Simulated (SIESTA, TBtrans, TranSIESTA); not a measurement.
# Transport through 7 atomic layers of Si(001) between NiSi2(001) leads (relaxed at zero bias, lead layers held), part 3 of 5

Aim: how much does the transmission of 7 atomic layers of Si(001) between NiSi2(001) leads (relaxed at zero bias, lead layers held) hang on the level of theory, and what does each level cost? The current runs along the third cell vector; the first and last atoms are layers of the leads.

SIESTA 5.4.2, TranSIESTA 5.4.2 and TBtrans 5.4.2; PBE, numerical atomic orbitals (DZP), PseudoDojo norm-conserving files converted to PSML; other levels are named step by step (the session's first sound run).

So far, conductance (G₀): step 5 (T(E) at 0 V, case PBE, DZP) 0.140. Also open channels of the lead: step 5 0.984.

### 7. T(E) at 0 V, case periodic cell

This step: PBE, numerical atomic orbitals (DZP), PseudoDojo norm-conserving files converted to PSML; Hamiltonian of the periodic cell between leads' self-energies (TBtrans 5.4.2).

TBT.fdf

```
TS.Voltage 0 eV
TBT.HS DEV.TSHS
%block TBT.k
  14 0 0 0.0
  0 14 0 0.0
  0 0 1 0.0
%endblock TBT.k
%block TBT.Contour.line
  from -1.02 eV to 1.02 eV
  delta 0.04 eV
  method mid-rule
%endblock TBT.Contour.line
TBT.T.Bulk true
TBT.DOS.Gf true
TBT.T.Eig 0
TBT.Elecs.Eta 0.0001 eV
%include DEV.fdf
```

The run is started by

```sh
$ OMP_NUM_THREADS=1 mpirun -n 8 tbtrans TBT.fdf > periodic.tbt0.out
```

Log:

```text
[set-up: chosen lines alone; mixer, timer, moment and ruler lines and repeats of a warning are left out throughout]
                           *  WELCOME TO TBtrans  *
reinit: Reading from file TBT.fdf
reinit: System Label: DEV
tbt: Number of transport k-points = 100
tbt: Electronic temperature (reference)             =  300.0000 K
tbt: No applied bias
tbt:           >> Electrodes <<
tbt: >> Left
tbt:   Chemical shift                               =    0.000000 eV
tbt:   Electronic temperature                       =  300.000000 K
[...]
tbt:   Chemical shift                               =    0.000000 eV
tbt:   Electronic temperature                       =  300.000000 K
tbt:   Electrode self-energy imaginary Eta          =  0.1000E-03 eV
ts:              >> TBtrans contour <<
 Left principal cell is perfect!
 Right principal cell is perfect!
Region (21): [A]-device
  [ 13 -- 33 ]
  [ 1 -- 12 ]
  [ 13 -- 19 ]
  [ 34 -- 45 ]
Region (3): [TRI] device region
tbt: [memory] sum of electrode and sparse: 25.401 MB
tbt: Estimated file size of DEV.TBT.nc: 12.851 MB
[...]
Currents (ensure entire Fermi function window):
Left -> Right, V [V] / I [A]:  0.00000     V /  0.00000     A
Left -> Right, V [V] / P [W]:  0.00000     V /  0.00000     W
```

Wall time 3.4 min (8 MPI ranks of AMD EPYC 7B13 (Zen 3), shared host); peak memory 0.61 GiB.

One spin. Table of transmission by energy, zero at the Fermi level:

```
energy (eV)  transmission
     -1.000         0.191
     -0.920         0.174
     -0.880         0.165
     -0.800         0.154
     -0.720         0.136
     -0.640         0.120
     -0.600         0.114
     -0.520         0.102
     -0.440        0.0840
     -0.360        0.0693
     -0.320        0.0747
     -0.240         0.120
     -0.160         0.135
     -0.120         0.155
     -0.080         0.161
     -0.040         0.144
      0.000         0.136
      0.040         0.146
      0.120         0.102
      0.160         0.133
      0.240         0.130
      0.320         0.138
      0.360         0.158
      0.440         0.202
      0.520         0.237
      0.600         0.239
      0.640         0.222
      0.720         0.237
      0.800         0.273
      0.880         0.308
      0.920         0.333
      1.000         0.415
```

The conductance is 0.142 G0, 1.1 % over that of the case PBE, DZP. Per area that is a resistance of 0.0135 Ω µm², or 11.5 fΩ m² once the contact resistance of the lead's 0.9904 channels (thermal mean) is taken off.

### 8. The junction at zero bias, case energy shift 0.02 Ry

This step: PBE, numerical atomic orbitals (DZP), PseudoDojo norm-conserving files converted to PSML; open system by non-equilibrium Green functions (TranSIESTA 5.4.2).

Changed here: energy shift 0.02 Ry. The energy shift sets how far the orbitals reach: a smaller one gives longer tails, which matter for tunnelling. The electrode was run again at this level first.

DEV.fdf

```
SystemLabel DEV
NumberOfAtoms 45
NumberOfSpecies 2
%block ChemicalSpeciesLabel
  1 28 Ni
  2 14 Si
%endblock ChemicalSpeciesLabel
LatticeConstant 1.0 Ang
%block LatticeVectors
  3.846661 0.000000 0.000000
  0.000000 3.846661 0.000000
  0.000000 0.000000 43.805500
%endblock LatticeVectors
AtomicCoordinatesFormat Ang
%block AtomicCoordinatesAndAtomicSpecies
  0.000000 0.000000 0.680000 1
  1.923330 0.000000 2.040000 2
  0.000000 1.923330 2.040000 2
  1.923330 1.923330 3.400000 1
  1.923330 0.000000 4.760000 2
  0.000000 1.923330 4.760000 2
  0.000000 0.000000 6.120000 1
  1.923330 0.000000 7.480000 2
  0.000000 1.923330 7.480000 2
  1.923330 1.923330 8.840000 1
  1.923330 0.000000 10.200000 2
  0.000000 1.923330 10.200000 2
  -0.000002 -0.000003 11.535065 1
  1.923330 -0.000000 12.866515 2
  -0.000000 1.923330 12.869638 2
  1.923330 1.923330 14.233644 1
  1.923330 -0.000000 15.463490 2
  -0.000000 1.923330 15.668249 2
  -0.000000 -0.000000 17.168722 2
  1.923330 -0.000000 18.561475 2
  1.923330 1.923330 19.891991 2
  -0.000000 1.923330 21.222854 2
  -0.000000 -0.000000 22.553703 2
  1.923330 -0.000000 23.884367 2
  1.923330 1.923330 25.276800 2
  1.923330 -0.000000 26.983583 2
  -0.000000 1.923330 26.778207 2
  -0.000000 -0.000000 28.212934 1
  1.923330 -0.000000 29.587481 2
  -0.000000 1.923330 29.584887 2
  1.923330 1.923330 30.923169 1
  1.923330 -0.000000 32.267217 2
  -0.000000 1.923330 32.270081 2
  0.000000 0.000000 33.605500 1
  1.923330 0.000000 34.965500 2
  0.000000 1.923330 34.965500 2
  1.923330 1.923330 36.325500 1
  1.923330 0.000000 37.685500 2
  0.000000 1.923330 37.685500 2
  0.000000 0.000000 39.045500 1
  1.923330 0.000000 40.405500 2
  0.000000 1.923330 40.405500 2
  1.923330 1.923330 41.765500 1
  1.923330 0.000000 43.125500 2
  0.000000 1.923330 43.125500 2
%endblock AtomicCoordinatesAndAtomicSpecies
XC.Functional GGA
XC.Authors PBE
PAO.BasisSize DZP
PAO.EnergyShift 0.02 Ry
PAO.SplitNorm 0.15
Mesh.Cutoff 300 Ry
ElectronicTemperature 300 K
Spin non-polarized
MaxSCFIterations 200
SCF.MustConverge true
SCF.DM.Tolerance 0.002
SCF.H.Tolerance 0.03 eV
TS.SCF.DM.Tolerance 0.0001
TS.SCF.H.Tolerance 2.205e-04 Ry
SCF.Mixer.Method Pulay
SCF.Mixer.Weight 0.05
SCF.Mixer.History 10
WriteMullikenPop 1
%block kgrid.MonkhorstPack
  8 0 0 0.0
  0 8 0 0.0
  0 0 2 0.0
%endblock kgrid.MonkhorstPack
%block TS.Elecs
  Left
  Right
%endblock TS.Elecs
%block TS.Elec.Left
  HS ELEC.TSHS
  DM-init bulk
  chemical-potential Left
  semi-inf-direction -A3
  electrode-position 1
  bulk true
  Eta 0.0001 eV
  Out-of-core true
  tbt.Out-of-core false
%endblock TS.Elec.Left
%block TS.Elec.Right
  HS ELEC.TSHS
  DM-init bulk
  chemical-potential Right
  semi-inf-direction +A3
  electrode-position end -1
  bulk true
  Eta 0.0001 eV
  Out-of-core true
  tbt.Out-of-core false
%endblock TS.Elec.Right
%block TS.ChemPots
  Left
  Right
%endblock TS.ChemPots
%block TS.ChemPot.Left
  mu V/2
  contour.eq
    begin
      C-Left
      T-Left
    end
%endblock TS.ChemPot.Left
%block TS.Contour.C-Left
  part circle
  from -130.0 eV + V/2 to -10 kT + V/2
  points 40
  method g-legendre
%endblock TS.Contour.C-Left
%block TS.Contour.T-Left
  part tail
  from prev to inf
  points 10
  method g-fermi
%endblock TS.Contour.T-Left
%block TS.ChemPot.Right
  mu -V/2
  contour.eq
    begin
      C-Right
      T-Right
    end
%endblock TS.ChemPot.Right
%block TS.Contour.C-Right
  part circle
  from -130.0 eV - V/2 to -10 kT - V/2
  points 40
  method g-legendre
%endblock TS.Contour.C-Right
%block TS.Contour.T-Right
  part tail
  from prev to inf
  points 10
  method g-fermi
%endblock TS.Contour.T-Right
TS.Elecs.Neglect.Principal true
TS.Contours.Eq.Pole 2.5 eV
%block TS.Contours.nEq
  neq
%endblock TS.Contours.nEq
%block TS.Contour.nEq.neq
  part line
  from -|V|/2 - 5 kT to |V|/2 + 5 kT
  delta 0.02 eV
  method mid-rule
%endblock TS.Contour.nEq.neq
Diag.ParallelOverK true
SaveElectrostaticPotential true
DM.UseSaveDM true
SolutionMethod transiesta
TS.Voltage 0 eV
TS.SCF.dQ.Converge false
TS.Contours.nEq.Eta 0.005 eV
```

The run is started by

```sh
$ OMP_NUM_THREADS=1 mpirun -n 8 siesta DEV.fdf > short.scf0.out
```

Log:

```text
[...]
initatomlists: Number of atoms, orbitals, and projectors:     45   657   810
siesta: k-grid: Number of k-points = 77
ts: Voltage                                         =    0.0000 Volts
Attempting to read DM, EDM from TSDE file... Failed...
Attempting to read DM from file... Failed...
InitMesh: MESH = 48 x 48 x 480 = 1105920
[...]
iscf     Eharris(eV)        E_KS(eV)     FreeEng(eV)     dDmax    Ef(eV) dHmax(eV)
[...]
ts-scf:   46   -70937.784133   -70937.772431   -70937.772431  0.000292 -2.727926  0.004001
[...]
ts-scf:   48   -70937.775200   -70937.771336   -70937.771336  0.000100 -2.727926  0.003044
ts-q:   138.061   102.047     1.977   102.047     1.915  0.563E-03
ts-scf:   49   -70937.771289   -70937.771315   -70937.771315  0.000071 -2.727926  0.000864
[...]
SCF Convergence by DM+H criterion
max |DM_out - DM_in|         :     0.0000707347
max |H_out - H_in|      (eV) :     0.0008640941
     Q(TS) - Q(dev)          :     0.0005632776
SCF cycle converged after 49 iterations
Total charge                  [Q]  :    348.00056
Excess charge                [dQ]  :  5.63278E-04
siesta:         Total =  -58566.621034
siesta:         Fermi =      -2.727926
Job completed
```

It took 9.7 min on 8 MPI ranks; peak memory 2.6 GiB.

The open region is not held to a fixed charge; it ends 5.6e-4 electron over neutrality, which is small.

### 9. T(E) at 0 V, case energy shift 0.02 Ry

This step: PBE, numerical atomic orbitals (DZP), PseudoDojo norm-conserving files converted to PSML; open system by non-equilibrium Green functions (TBtrans 5.4.2).

TBT.fdf, as its differences from that of step 7:

```diff
@@ -1,3 +1,2 @@
 TS.Voltage 0 eV
-TBT.HS DEV.TSHS
 %block TBT.k
```

The run is started by

```sh
$ OMP_NUM_THREADS=1 mpirun -n 8 tbtrans TBT.fdf > short.tbt0.out
```

Log:

```text
[set-up: chosen lines alone; mixer, timer, moment and ruler lines and repeats of a warning are left out throughout]
                           *  WELCOME TO TBtrans  *
reinit: Reading from file TBT.fdf
reinit: System Label: DEV
tbt: Number of transport k-points = 100
tbt: Electronic temperature (reference)             =  300.0000 K
tbt: No applied bias
tbt:           >> Electrodes <<
tbt: >> Left
tbt:   Chemical shift                               =    0.000000 eV
tbt:   Electronic temperature                       =  300.000000 K
[...]
tbt:   Electronic temperature                       =  300.000000 K
tbt:   Electrode self-energy imaginary Eta          =  0.1000E-03 eV
ts:              >> TBtrans contour <<
 Left principal cell is perfect!
 Right principal cell is perfect!
Region (21): [A]-device
  [ 13 -- 33 ]
  [ 1 -- 12 ]
  [ 13 -- 18 ]
  [ 34 -- 45 ]
  [ 28 -- 33 ]
Region (4): [TRI] device region
tbt: [memory] sum of electrode and sparse: 17.972 MB
tbt: Estimated file size of DEV.TBT.nc: 12.851 MB
[...]
Currents (ensure entire Fermi function window):
Left -> Right, V [V] / I [A]:  0.00000     V /  0.00000     A
Left -> Right, V [V] / P [W]:  0.00000     V /  0.00000     W
```

The job ended after 3.3 min (8 MPI ranks; peak memory 0.54 GiB).

One spin. Transmission against energy, zero at the Fermi level:

| energy (eV) | transmission |
| --- | --- |
| -1.000 | 0.182 |
| -0.920 | 0.168 |
| -0.880 | 0.158 |
| -0.800 | 0.144 |
| -0.720 | 0.128 |
| -0.640 | 0.116 |
| -0.600 | 0.111 |
| -0.520 | 0.0951 |
| -0.440 | 0.0842 |
| -0.360 | 0.0674 |
| -0.320 | 0.0797 |
| -0.240 | 0.111 |
| -0.160 | 0.107 |
| -0.120 | 0.154 |
| -0.040 | 0.148 |
| 0.000 | 0.131 |
| 0.040 | 0.147 |
| 0.080 | 0.156 |
| 0.120 | 0.122 |
| 0.160 | 0.128 |
| 0.240 | 0.122 |
| 0.320 | 0.139 |
| 0.360 | 0.153 |
| 0.440 | 0.195 |
| 0.520 | 0.234 |
| 0.600 | 0.242 |
| 0.640 | 0.238 |
| 0.720 | 0.239 |
| 0.800 | 0.265 |
| 0.880 | 0.315 |
| 0.920 | 0.346 |
| 1.000 | 0.389 |

The conductance is 0.142 G0, 1.3 % over that of the case PBE, DZP. Per area that is a resistance of 0.0135 Ω µm², or 11.6 fΩ m² once the contact resistance of the lead's 1.024 channels (thermal mean) is taken off.

### 10. Self-consistent junction, 0 V, case basis TZP

This step: PBE, numerical atomic orbitals (TZP), PseudoDojo norm-conserving files converted to PSML; open system by non-equilibrium Green functions (TranSIESTA 5.4.2).

Changed here: basis TZP. A smaller basis is cheaper as a rule and a larger one more complete; the conductance shows what that is worth. The electrode was run again at this level first.

DEV.fdf, as its differences from that of step 8:

```diff
@@ -63,4 +63,4 @@
 XC.Authors PBE
-PAO.BasisSize DZP
-PAO.EnergyShift 0.02 Ry
+PAO.BasisSize TZP
+PAO.EnergyShift 0.01 Ry
 PAO.SplitNorm 0.15
```

The run is started by

```sh
$ OMP_NUM_THREADS=1 mpirun -n 8 siesta DEV.fdf > tzp.scf0.out
```

Log:

```text
[...]
initatomlists: Number of atoms, orbitals, and projectors:     45   861   810
siesta: k-grid: Number of k-points = 77
ts: Voltage                                         =    0.0000 Volts
Attempting to read DM, EDM from TSDE file... Failed...
Attempting to read DM from file... Failed...
InitMesh: MESH = 48 x 48 x 480 = 1105920
[...]
iscf     Eharris(eV)        E_KS(eV)     FreeEng(eV)     dDmax    Ef(eV) dHmax(eV)
[...]
ts-scf:   45   -70930.013014   -70930.021722   -70930.021722  0.000607 -3.788447  0.004996
[...]
ts-scf:   47   -70930.016945   -70930.015476   -70930.015476  0.000132 -3.788447  0.002960
ts-q:   138.083   102.081     1.970   102.081     1.858 -0.773E-02
ts-scf:   48   -70930.013170   -70930.014323   -70930.014323  0.000057 -3.788447  0.001487
[...]
SCF Convergence by DM+H criterion
max |DM_out - DM_in|         :     0.0000574781
max |H_out - H_in|      (eV) :     0.0014865023
     Q(TS) - Q(dev)          :    -0.0077272816
SCF cycle converged after 48 iterations
Total charge                  [Q]  :    347.99227
Excess charge                [dQ]  : -7.72728E-03
siesta:         Total =  -58586.102343
siesta:         Fermi =      -3.788447
Job completed
```

Run time: 24 min. Hardware: 8 MPI ranks; peak memory 3.8 GiB.

The open region is not held to a fixed charge; it ends 0.0077 electron under neutrality, which is small.

### 11. Transmission at zero bias, case basis TZP

This step: PBE, numerical atomic orbitals (TZP), PseudoDojo norm-conserving files converted to PSML; open system by non-equilibrium Green functions (TBtrans 5.4.2).

TBT.fdf is that of step 9.

The run is started by

```sh
$ OMP_NUM_THREADS=1 mpirun -n 8 tbtrans TBT.fdf > tzp.tbt0.out
```

Log:

```text
[set-up: chosen lines alone; mixer, timer, moment and ruler lines and repeats of a warning are left out throughout]
                           *  WELCOME TO TBtrans  *
reinit: Reading from file TBT.fdf
reinit: System Label: DEV
tbt: Number of transport k-points = 100
tbt: Electronic temperature (reference)             =  300.0000 K
tbt: No applied bias
tbt:           >> Electrodes <<
tbt: >> Left
tbt:   Chemical shift                               =    0.000000 eV
tbt:   Electronic temperature                       =  300.000000 K
[...]
tbt:   Chemical shift                               =    0.000000 eV
tbt:   Electronic temperature                       =  300.000000 K
tbt:   Electrode self-energy imaginary Eta          =  0.1000E-03 eV
ts:              >> TBtrans contour <<
 Left principal cell is perfect!
 Right principal cell is perfect!
Region (21): [A]-device
  [ 13 -- 33 ]
  [ 1 -- 12 ]
  [ 13 -- 19 ]
  [ 34 -- 45 ]
Region (3): [TRI] device region
tbt: [memory] sum of electrode and sparse: 40.903 MB
tbt: Estimated file size of DEV.TBT.nc: 16.821 MB
[...]
Currents (ensure entire Fermi function window):
Left -> Right, V [V] / I [A]:  0.00000     V /  0.00000     A
Left -> Right, V [V] / P [W]:  0.00000     V /  0.00000     W
```

Run time: 7.1 min. Hardware: 8 MPI ranks; peak memory 0.79 GiB.

One spin. Table of transmission by energy, zero at the Fermi level:

| energy (eV) | transmission |
| --- | --- |
| -1.000 | 0.193 |
| -0.960 | 0.183 |
| -0.880 | 0.167 |
| -0.840 | 0.160 |
| -0.800 | 0.149 |
| -0.720 | 0.141 |
| -0.680 | 0.134 |
| -0.640 | 0.126 |
| -0.560 | 0.111 |
| -0.520 | 0.102 |
| -0.440 | 0.0895 |
| -0.400 | 0.0794 |
| -0.360 | 0.0684 |
| -0.280 | 0.0933 |
| -0.240 | 0.116 |
| -0.200 | 0.117 |
| -0.120 | 0.160 |
| -0.080 | 0.165 |
| -0.040 | 0.151 |
| 0.000 | 0.131 |
| 0.040 | 0.147 |
| 0.080 | 0.153 |
| 0.120 | 0.123 |
| 0.200 | 0.129 |
| 0.240 | 0.122 |
| 0.280 | 0.128 |
| 0.360 | 0.154 |
| 0.400 | 0.175 |
| 0.440 | 0.204 |
| 0.520 | 0.240 |
| 0.560 | 0.249 |
| 0.640 | 0.221 |
| 0.680 | 0.230 |
| 0.720 | 0.240 |
| 0.800 | 0.269 |
| 0.840 | 0.259 |
| 0.880 | 0.329 |
| 0.960 | 0.371 |
| 1.000 | 0.426 |

The conductance is 0.143 G0, 2.3 % over that of the case PBE, DZP. Per area that is a resistance of 0.0133 Ω µm², or 11.4 fΩ m² once the contact resistance of the lead's 0.9986 channels (thermal mean) is taken off.

### 12. The junction at zero bias, case two zetas on s and p semicore shells

This step: PBE, numerical atomic orbitals (DZP), PseudoDojo norm-conserving files converted to PSML; open system by non-equilibrium Green functions (TranSIESTA 5.4.2).

Changed here: two zetas on s and p semicore shells. A second zeta on the semicore shells lowers the energy and can shift d bands. The electrode was run again at this level first.

DEV.fdf, as its differences from that of step 10:

```diff
@@ -63,3 +63,3 @@
 XC.Authors PBE
-PAO.BasisSize TZP
+PAO.BasisSize DZP
 PAO.EnergyShift 0.01 Ry
@@ -79,2 +79,13 @@
 WriteMullikenPop 1
+%block PAO.Basis
+Ni 4
+  n=3 0 2
+    0.0 0.0
+  n=4 0 2 P 1
+    0.0 0.0
+  n=3 1 2
+    0.0 0.0
+  n=3 2 2
+    0.0 0.0
+%endblock PAO.Basis
 %block kgrid.MonkhorstPack
```

The run is started by

```sh
$ OMP_NUM_THREADS=1 mpirun -n 8 siesta DEV.fdf > semicore.scf0.out
```

Log:

```text
[...]
initatomlists: Number of atoms, orbitals, and projectors:     45   705   810
siesta: k-grid: Number of k-points = 77
ts: Voltage                                         =    0.0000 Volts
Attempting to read DM, EDM from TSDE file... Failed...
Attempting to read DM from file... Failed...
InitMesh: MESH = 48 x 48 x 480 = 1105920
[...]
iscf     Eharris(eV)        E_KS(eV)     FreeEng(eV)     dDmax    Ef(eV) dHmax(eV)
[...]
ts-scf:   52   -70955.968974   -70955.965877   -70955.965877  0.000416 -3.740291  0.002534
[...]
ts-scf:   54   -70955.960593   -70955.961362   -70955.961362  0.000043 -3.740291  0.005493
ts-q:   138.295   102.304     1.760   102.304     1.634 -0.744E-02
ts-scf:   55   -70955.962420   -70955.961891   -70955.961891  0.000059 -3.740291  0.002990
[...]
SCF Convergence by DM+H criterion
max |DM_out - DM_in|         :     0.0000587774
max |H_out - H_in|      (eV) :     0.0029902248
     Q(TS) - Q(dev)          :    -0.0074418858
SCF cycle converged after 55 iterations
Total charge                  [Q]  :    347.99256
Excess charge                [dQ]  : -7.44189E-03
siesta:         Total =  -58585.536713
siesta:         Fermi =      -3.740291
Job completed
```

Elapsed: 15 min, on 8 MPI ranks; peak memory 3.1 GiB.

The open region is not held to a fixed charge; it ends 0.0074 electron under neutrality, which is small.

### 13. T(E) at 0 V, case two zetas on s and p semicore shells

This step: PBE, numerical atomic orbitals (DZP), PseudoDojo norm-conserving files converted to PSML; open system by non-equilibrium Green functions (TBtrans 5.4.2).

TBT.fdf is that of step 11.

The run is started by

```sh
$ OMP_NUM_THREADS=1 mpirun -n 8 tbtrans TBT.fdf > semicore.tbt0.out
```

Log:

```text
[set-up: chosen lines alone; mixer, timer, moment and ruler lines and repeats of a warning are left out throughout]
                           *  WELCOME TO TBtrans  *
reinit: Reading from file TBT.fdf
reinit: System Label: DEV
tbt: Number of transport k-points = 100
tbt: Electronic temperature (reference)             =  300.0000 K
tbt: No applied bias
tbt:           >> Electrodes <<
tbt: >> Left
tbt:   Chemical shift                               =    0.000000 eV
tbt:   Electronic temperature                       =  300.000000 K
[...]
tbt:   Chemical shift                               =    0.000000 eV
tbt:   Electronic temperature                       =  300.000000 K
tbt:   Electrode self-energy imaginary Eta          =  0.1000E-03 eV
ts:              >> TBtrans contour <<
 Left principal cell is perfect!
 Right principal cell is perfect!
Region (21): [A]-device
  [ 13 -- 33 ]
  [ 1 -- 12 ]
  [ 13 -- 19 ]
  [ 34 -- 45 ]
Region (4): [TRI] device region
tbt: [memory] sum of electrode and sparse: 26.680 MB
tbt: Estimated file size of DEV.TBT.nc: 13.785 MB
[...]
Currents (ensure entire Fermi function window):
Left -> Right, V [V] / I [A]:  0.00000     V /  0.00000     A
Left -> Right, V [V] / P [W]:  0.00000     V /  0.00000     W
```

Run time: 4.3 min. Hardware: 8 MPI ranks; peak memory 0.63 GiB.

One spin. The transmission by energy, zero at the Fermi level:

| energy (eV) | transmission |
| --- | --- |
| -1.000 | 0.189 |
| -0.920 | 0.166 |
| -0.800 | 0.151 |
| -0.720 | 0.135 |
| -0.600 | 0.113 |
| -0.520 | 0.102 |
| -0.440 | 0.0868 |
| -0.320 | 0.0637 |
| -0.240 | 0.115 |
| -0.160 | 0.116 |
| -0.080 | 0.155 |
| -0.040 | 0.150 |
| 0.000 | 0.130 |
| 0.040 | 0.146 |
| 0.160 | 0.117 |
| 0.240 | 0.124 |
| 0.320 | 0.138 |
| 0.440 | 0.204 |
| 0.520 | 0.237 |
| 0.560 | 0.247 |
| 0.600 | 0.236 |
| 0.720 | 0.237 |
| 0.800 | 0.269 |
| 0.920 | 0.342 |
| 1.000 | 0.422 |

The conductance is 0.141 G0, 0.70 % over that of the case PBE, DZP. Per area that is a resistance of 0.0135 Ω µm², or 11.6 fΩ m² once the contact resistance of the lead's 1.007 channels (thermal mean) is taken off.

[end of part 3 of 5]

[Logs are printed without paths, hosts, clocks, repeated set-up lines and the standing remarks that a program may print on its own settings, such as how far it seeks lower states.]

[Hosts, paths, dates, database ids (printed as entryN), source tags and the programs' standing remarks are cut or masked in the printed files.]

[The hand estimate by Mott's formula is printed only where it lies within 25 % of the full integral.]
